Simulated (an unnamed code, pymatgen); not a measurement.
## Mg₄SeS₃: diffraction from a script

Wanted: positions, intensities and indices of the lines of Mg4SeS3. A made-up structure: cell and coordinates come from a PBE relaxation of a made-up starting structure.

Library: pymatgen 2026.9.24; kinematic powder X-ray diffraction, neutral independent atoms without anomalous dispersion, Lorentz-polarisation factor of an unpolarised beam without monochromator. For the neutron runs: kinematic powder neutron diffraction, constant wavelength, bound coherent scattering lengths of natural elements, Lorentz factor 1/(sin² θ cos θ), nuclear scattering alone.

## Run 1: X-rays of λ = 0.6199 Å

Contents of sample.cif:

```cif
data_sample
_cell_length_a 4.08398
_cell_length_b 4.08398
_cell_length_c 11.52087
_cell_angle_alpha 90.0000
_cell_angle_beta 90.0000
_cell_angle_gamma 90.0000
_space_group_name_H-M_alt 'P-4m2'
_space_group_IT_number 115
loop_
_space_group_symop_operation_xyz
  'x,y,z'
  'y,-x,-z'
  '-x,-y,z'
  '-y,x,-z'
  '-x,y,z'
  '-y,-x,-z'
  'x,-y,z'
  'y,x,-z'
loop_
_atom_site_label
_atom_site_type_symbol
_atom_site_fract_x
_atom_site_fract_y
_atom_site_fract_z
_atom_site_occupancy
  Se1 Se 0.000000 0.000000 0.500000 1
  S1 S 0.500000 0.500000 0.75740 1
  S2 S 0.000000 0.000000 0.000000 1
  Mg1 Mg 0.000000 0.500000 0.87883 1
  Mg2 Mg 0.000000 0.500000 0.36460 1
```

run.py:

```python
from pymatgen.analysis.diffraction.xrd import XRDCalculator
from pymatgen.io.cif import CifParser

s = CifParser("sample.cif", occupancy_tolerance=1.01).parse_structures(primitive=False)[0]
print(s.composition.formula, "|", len(s), "sites | density %.3f g/cm^3" % s.density)
calc = XRDCalculator(wavelength=0.6199, debye_waller_factors={"Se": 0.45, "S": 0.6, "Mg": 0.5})
pat = calc.get_pattern(s, two_theta_range=(2, 20))
print("two_theta,d_spacing,intensity,reflections")
for tt, d, i, hkls in zip(pat.x, pat.d_hkls, pat.y, pat.hkls):
    if i < 1:
        continue
    print(f"{tt:.3f},{d:.4f},{i:.2f}," + " ".join("(" + " ".join(map(str, h["hkl"])) + ")x%d" % h["multiplicity"] for h in hkls))
```

```console
$ python run.py
```

```text
Mg4 Se1 S3 | 8 sites | density 2.354 g/cm^3
two_theta,d_spacing,intensity,reflections
3.083,11.5209,11.65,(0 0 1)x2
6.169,5.7604,3.25,(0 0 2)x2
8.705,4.0840,3.74,(1 0 0)x4
9.237,3.8493,7.57,(1 0 1)x8
9.259,3.8403,1.66,(0 0 3)x2
10.676,3.3316,100.00,(1 0 2)x8
12.323,2.8878,4.64,(1 1 0)x4
12.356,2.8802,2.35,(0 0 4)x2
12.706,2.8012,3.16,(1 1 1)x8
12.722,2.7977,2.15,(1 0 3)x8
13.791,2.5816,3.08,(1 1 2)x8
15.134,2.3537,2.20,(1 0 4)x8
15.435,2.3081,3.69,(1 1 3)x8
17.461,2.0420,23.14,(2 0 0)x4
17.484,2.0393,45.08,(1 1 4)x8
17.735,2.0107,1.02,(2 0 1)x8
17.770,2.0068,2.38,(1 0 5)x8
18.535,1.9246,1.01,(2 0 2)x8
19.541,1.8264,1.04,(2 1 0)x8
19.788,1.8039,2.25,(2 1 1)x16
```

Run time: 1.3 s on 4 threads of Arm Neoverse V1 (shared host), peak memory 0.19 GiB.

20 lines are printed; the strongest is 102 at 10.68° (d = 3.332 Å).

## Run 2: neutrons of λ = 1.909 Å

File run.py:

```python
from pymatgen.analysis.diffraction.neutron import NDCalculator
from pymatgen.core import Lattice, Structure

s = Structure.from_spacegroup(
    "P-4m2", Lattice.tetragonal(4.08398, 11.52087),
    ["Se", "S", "S", "Mg", "Mg"],
    [[0, 0, 0.5],
     [0.5, 0.5, 0.7574],
     [0, 0, 0],
     [0, 0.5, 0.87883],
     [0, 0.5, 0.3646]], tol=1e-3)
print(s.composition.formula, "|", len(s), "sites | density %.3f g/cm^3" % s.density)
calc = NDCalculator(wavelength=1.909)
pat = calc.get_pattern(s, two_theta_range=(0, 60))
from math import pi
print("  2theta        Q        d        I  hkl")
for tt, d, i, hkls in zip(pat.x, pat.d_hkls, pat.y, pat.hkls):
    if i >= 0.1:
        print(f"{tt:8.3f} {2 * pi / d:8.4f} {d:8.4f} {i:8.2f}  " + " ".join("(" + " ".join(map(str, h["hkl"])) + ")x%d" % h["multiplicity"] for h in hkls))
```

```console
$ python run.py
```

```text
Mg4 Se1 S3 | 8 sites | density 2.354 g/cm^3
  2theta        Q        d        I  hkl
   9.505   0.5454  11.5209     6.83  (0 0 1)x2
  19.076   1.0907   5.7604     1.81  (0 0 2)x2
  27.032   1.5385   4.0840     2.66  (1 0 0)x4
  28.715   1.6323   3.8493     5.33  (1 0 1)x8
  28.783   1.6361   3.8403     0.72  (0 0 3)x2
  33.297   1.8859   3.3316   100.00  (1 0 2)x8
  38.602   2.1758   2.8878     1.30  (1 1 0)x4
  38.707   2.1815   2.8802     0.57  (0 0 4)x2
  39.845   2.2431   2.8012     3.04  (1 1 1)x8
  39.897   2.2459   2.7977     2.31  (1 0 3)x8
  43.399   2.4339   2.5816     3.09  (1 1 2)x8
  47.848   2.6694   2.3537     2.17  (1 0 4)x8
  48.856   2.7223   2.3081     4.23  (1 1 3)x8
  48.944   2.7269   2.3042     0.97  (0 0 5)x2
  55.736   3.0770   2.0420    40.31  (2 0 0)x4
  55.816   3.0810   2.0393    78.29  (1 1 4)x8
  56.682   3.1249   2.0107     0.94  (2 0 1)x8
  56.801   3.1309   2.0068     2.73  (1 0 5)x8
  59.463   3.2646   1.9246     0.92  (2 0 2)x8
  59.616   3.2722   1.9201     0.79  (0 0 6)x2
```

Time and hardware: 1.3 s on 4 threads of Arm Neoverse V1, with other jobs on the host, peak memory 0.19 GiB.

20 lines are printed; the strongest is 102 at 33.30° (d = 3.332 Å).

## Run 3

POSCAR:

```
sample
1.0
    4.0839802300     0.0000000000     0.0000000000
    0.0000000000     4.0839802300     0.0000000000
    0.0000000000     0.0000000000    11.5208712200
Se S Mg
1 3 4
Direct
0.00000000 0.00000000 0.50000000
0.50000000 0.50000000 0.75740000
0.00000000 0.00000000 0.00000000
0.50000000 0.50000000 0.24260000
0.00000000 0.50000000 0.87883000
0.50000000 0.00000000 0.12117000
0.00000000 0.50000000 0.36460000
0.50000000 0.00000000 0.63540000
```

File run.py:

```python
from pymatgen.analysis.diffraction.xrd import XRDCalculator
from pymatgen.core import Structure

s = Structure.from_file("POSCAR")
print(s.composition.formula, "|", len(s), "sites | density %.3f g/cm^3" % s.density)
calc = XRDCalculator(wavelength=0.154)
pat = calc.get_pattern(s, two_theta_range=(10, 90))
rows = sorted(zip(pat.y, pat.x, pat.d_hkls, pat.hkls), key=lambda r: -r[0])[:25]
print("the strongest lines\n     I   2theta       d  hkl")
for i, tt, d, hkls in rows:
    print("%6.1f %8.3f %7.4f  " % (i, tt, d) + " ".join("(" + " ".join(map(str, h["hkl"])) + ")x%d" % h["multiplicity"] for h in hkls))
```

```console
$ python run.py
```

```text
Mg4 Se1 S3 | 8 sites | density 2.354 g/cm^3
the strongest lines
     I   2theta       d  hkl
 100.0   10.927  0.8087  (5 0 2)x8 (4 3 2)x16
  94.7   11.454  0.7717  (5 1 4)x16
  89.6   10.036  0.8803  (4 1 6)x16
  88.7   11.460  0.7712  (4 2 8)x16
  79.5   11.471  0.7705  (3 1 12)x16
  71.7   11.760  0.7516  (5 0 6)x8 (4 3 6)x16
  61.0   10.609  0.8329  (4 0 8)x8
  59.9   10.941  0.8077  (3 2 10)x16
  55.4   12.993  0.6806  (5 3 4)x16
  49.5   11.756  0.7519  (5 2 2)x16
  44.5   11.768  0.7511  (4 1 10)x16
  41.6   10.046  0.8794  (3 0 10)x8
  40.3   66.780  0.1399  (25 15 4)x16 (29 3 4)x16 (27 11 4)x16
  40.3   13.272  0.6663  (4 3 10)x16 (5 0 10)x8
  40.1   11.781  0.7503  (2 1 14)x16
  39.3   57.558  0.1599  (25 5 4)x16 (23 11 4)x16 (19 17 4)x16
  38.4   15.630  0.5663  (7 1 4)x16 (5 5 4)x8
  36.6   12.534  0.7054  (5 2 6)x16
  33.6   84.254  0.1148  (25 5 70)x16 (23 11 70)x16 (19 17 70)x16
  33.2   67.491  0.1386  (25 15 12)x16 (29 3 12)x16 (27 11 12)x16
  32.8   58.331  0.1580  (25 5 12)x16 (23 11 12)x16 (19 17 12)x16
  32.7   78.787  0.1213  (25 5 62)x16 (23 11 62)x16 (19 17 62)x16
  30.5   14.385  0.6150  (5 1 12)x16
  30.4   85.984  0.1129  (36 2 8)x16 (34 12 8)x16 (30 20 8)x16
  29.9   87.004  0.1119  (25 15 62)x16 (29 3 62)x16 (27 11 62)x16
```

Time and hardware: 7.9 s on 4 threads of Arm Neoverse V1, on a shared host, peak memory 0.65 GiB.

What went wrong?

The fault: wavelength typed in nm, read as angstrom. Wavelengths are read in Å: 0.154 nm is 1.54 Å. At a tenth of the wavelength every line of note sits under 10° and the range holds only very high orders. This output isn't the pattern of the compound under the conditions meant.

**Reading.** The cell of run 1 is tetragonal, P-4m2. In the true structure no condition holds for general hkl: the lattice is primitive. The space group sets no further condition on zones or rows. Absences alone leave P4, P-4, P4/m, P422, P4mm, P-42m, P-4m2 and P4/mmm; intensities must choose among them.

[Logs are printed without paths, hosts, clocks, repeated set-up lines and the standing remarks that a program may print on its own settings, such as how far it seeks lower states.]

[A formula made up here can match a known compound.]
